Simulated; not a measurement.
# Stack of 1T-MnSe2 under Y2CO2 MXene, shifted by a third of the diagonal in a perpendicular field, part 2 of 2

Aim: how the stack of 1T-MnSe2 under Y2CO2 MXene, shifted by a third of the diagonal screens a field along its normal, and what the field does to its bands. A positive field points along +c.

Plane-wave DFT, LDA+U, built-in PAW.

So far. Step 7 (Atoms held, field 0.2 V/Å): The dipole is 0.135 e·Å, 0.139 e·Å from its value without field. Step 8 (Single point, field 0.3 V/Å): The dipole is 0.205 e·Å, 0.209 e·Å from its value without field.

## (9) Response, atoms held (continued)

Local field over the applied field, running mean. From the potentials at -0.05 and 0.05 V/Å; running mean over 2.5 Å. The local field over applied field by z:

z (Å), local field over applied field and a bar from the least value:
```
      4.5      0.998 ##############################
      5.0      0.995 ##############################
      5.5      0.986 ##############################
      6.0      0.961 #############################
      6.5      0.902 ###########################
      7.0      0.788 ########################
      7.5      0.626 ###################
      8.0      0.446 ##############
      8.5      0.269 ########
      9.0      0.125 ####
      9.5      0.042 #
     10.0      0.011 #
     10.5      0.003 
     11.0      0.006 
     11.5      0.009 #
     12.0      0.006 
     12.5      0.001 
     13.0     -0.003 
     13.5     -0.006 
     14.0     -0.008 
     14.5     -0.007 
     15.0     -0.002 
     15.5      0.006 
     16.0      0.016 #
     16.5      0.044 ##
     17.0      0.074 ##
     17.5      0.091 ###
     18.0      0.121 ####
     18.5      0.182 ######
     19.0      0.278 #########
     19.5      0.414 #############
     20.0      0.581 ##################
     20.5      0.741 ######################
     21.0      0.870 ##########################
     21.5      0.948 ############################
     22.0      0.981 #############################
     22.5      0.994 ##############################
     23.0      0.998 ##############################
     23.5      0.999 ##############################
```

Electrons, planar mean, per unit field. Table of induced electron density by z:

```csv
z (Å),induced electron density (e/Å³ per V/Å)
5,2.0e-5
6,1.8e-4
7,0.00126
8,0.00345
9,8.8e-4
10,-3.5e-4
11,6.9e-5
12,1.2e-4
13,1.5e-5
14,4.4e-5
15,1.3e-5
16,-2.7e-4
17,-6.8e-4
18,6.4e-4
19,-0.00188
20,-0.00308
21,-7.1e-4
22,-7.9e-5
23,-6.8e-6
```

By hand: between -0.05 and 0.05 V/Å the dipole changes by 0.06964 e·Å, a slope of 0.6964 e·Å²/V. A perfect conductor of thickness t has p = ε₀AEt, so t = 180.95 × 0.6964 / 10.720 = 11.76 Å (e/ε₀ = 180.95 V·Å, A in Å²).

The induced dipole is that of a conductor 11.76 Å thick.

## (10) Varying the input: basis.ecutwfc = "500 eV"

This step: plane-wave DFT, LDA+U, built-in PAW.

A run with a changed input: it repeats the earlier run at 0.05 V/Å with basis.ecutwfc to 500 eV.

Input file input.yaml:

```yaml
crystal:
  lattice:
    - [3.5183499117, 0.0, 0.0]
    - [-1.7591749559, 3.0469804029, 0.0]
    - [0.0, 0.0, 28.0773205491]
  atoms:
    - { symbol: Se, position: [0.6666666667, 0.3333333333, 0.3205434074], spin: -0.25 }
    - { symbol: Mn, position: [0.0, 0.0, 0.3709900337], spin: 3.58 }
    - { symbol: Se, position: [0.3333333333, 0.6666666667, 0.4214907224], spin: -0.27 }
    - { symbol: O, position: [0.6666666667, 0.3333333333, 0.5125674136], spin: -0.13 }
    - { symbol: "Y", position: [0.0, 0.0, 0.5381282222], spin: -0.03 }
    - { symbol: C, position: [0.3333333333, 0.6666666667, 0.59577524], spin: -1.12 }
    - { symbol: "Y", position: [0.6666666667, 0.3333333333, 0.6545115309], spin: -0.03 }
    - { symbol: O, position: [0.0, 0.0, 0.6794565926], spin: -0.09 }
magnetization:
  spin_polarized: true
kpoints:
  mp_grid: { grid: [18, 18, 1] }
  band_path:
    path: [[0, 0, 0], [0.5, 0, 0], [0.33333333, 0.33333333, 0], [0, 0, 0]]
    npoints: 16
hamiltonian:
  xc: lda
  hubbard: { sites: [{ species: Mn, l: d, u_eff: 4.0 }] }
scf:
  occupations: { method: fermi_dirac, width: 0.05 }
  convergence: { dr2_threshold: 1.0e-10 }
efield:
  axis: 3
  dipole_correction: true
  ramp_position: 0.97
  ramp_width: 0.06
  amplitude: 0.05
output:
  write_potential: true
  write_density: true
  volumetric_format: npy
basis:
  ecutwfc: "500 eV"
```

Started as:

```
> dft run input.yaml --threads 4 --pin off --max-ram 12288MiB --backend cpu --events-out ev --progress --plain --runs-dir out
```

The job ended after 2.7 min (4 threads of Arm Neoverse V2, shared host; peak memory 2.2 GiB).

This step gave:

```yaml
energy_at_zero_smearing: -23454.7788 eV
total_moment: 1.260 μB
site_moments: -0.2533, 3.582, -0.2709, -0.1346, -0.02778, -1.131, -0.02689, -0.09307 μB
dipole_along_the_normal: 0.03051 e·Å
```

Deep bands are left out, so band numbers here count from the lowest band kept and differ from the log's. Electronic bands along the path, in eV, zero at the Fermi level; # counts the bands kept:

```csv
point,up #15,up #17,up #18,up #19,down #12,down #13,down #14,down #15
Γ,0.31,0.37,1.60,1.60,0.16,0.16,0.31,0.31
halfway,-1.01,-0.36,0.19,0.56,-0.99,-0.90,-0.60,-0.30
M,-1.86,-0.91,0.08,0.62,-1.68,-1.63,-1.06,-0.58
halfway,-2.12,-0.78,-0.07,0.12,-1.92,-1.61,-1.14,-0.90
K,-2.33,-0.47,-0.42,-0.33,-1.89,-1.61,-1.26,-1.16
halfway,-1.76,-0.37,0.29,0.54,-1.34,-0.97,-0.66,-0.57
Γ,0.31,0.37,1.60,1.60,0.16,0.16,0.31,0.31
```

```csv
quantity,this run,earlier run,difference
dipole along the normal (e·Å),0.03051,0.03051,2.8e-6
total moment (μB),1.260,1.260,-1.6e-5
```

Nothing in the table moves by 0.01 in its unit (for the dipole 0.5 % and 5e-5 e·Å). The run took 29 SCF cycles against 30.

Of the bands kept, 9 cross the Fermi level on this path, both spins counted.

## (11) Varying the input

An input spoilt on purpose, to show how the run answers: it repeats the earlier run at 0.05 V/Å with efield.ramp_position from 0.97 to 0.499, and scf.max_iter set to 50.

Edit input.yaml of step 10 so:

```diff
@@ -27,2 +27,3 @@
   convergence: { dr2_threshold: 1.0e-10 }
+  max_iter: 50
 efield:
@@ -30,3 +31,3 @@
   dipole_correction: true
-  ramp_position: 0.97
+  ramp_position: 0.499
   ramp_width: 0.06
@@ -37,3 +38 @@
   volumetric_format: npy
-basis:
-  ecutwfc: "500 eV"
```

Elapsed: 1.4 s, on 4 threads; peak memory 0.88 GiB.

The program refused the input before any cycle.

The program's message: “Error: efield: ion 3 (O) at fractional coordinate 0.5126 along the field axis lies inside the sawtooth ramp with 2 of the planes that the density is read on at each end, [0.4886, 0.5694] — the ramp mu …”

The fault put into the input: the ramp among the atoms.

## (12) What came out

| Quantity | Value |
| --- | --- |
| gap without field | none |
| work function, upper face | 5.61 eV |
| step between the vacuum levels | 0.0729 eV |
| equivalent conductor thickness, atoms held | 11.8 Å |

What this shows: The induced dipole equals that of a perfect conductor 11.76 Å thick, while the outer atoms lie 10.08 Å apart. The two faces differ: the vacuum level above lies 0.07 eV higher than the one below. There is no gap over 0.03 eV, with or without the field. The magnetic order is the one reached from the typed start; other orders were not compared. Spin-orbit coupling is left out. The MXene's terminations sit over the metal atoms of its far layer; the site over carbon or nitrogen, which some compounds prefer, was not run.

[Logs are printed without paths, hosts, clocks, repeated set-up lines and the standing remarks that a program may print on its own settings, such as how far it seeks lower states.]

[Hosts, paths, dates, database ids (printed as entryN), source tags and the programs' standing remarks are cut or masked in the printed files.]

[Maps of the electrostatic potential energy from the program leave out the sawtooth potential of an applied field or a dipole correction, so their vacuum need not be flat; planar profiles and work functions include it.]
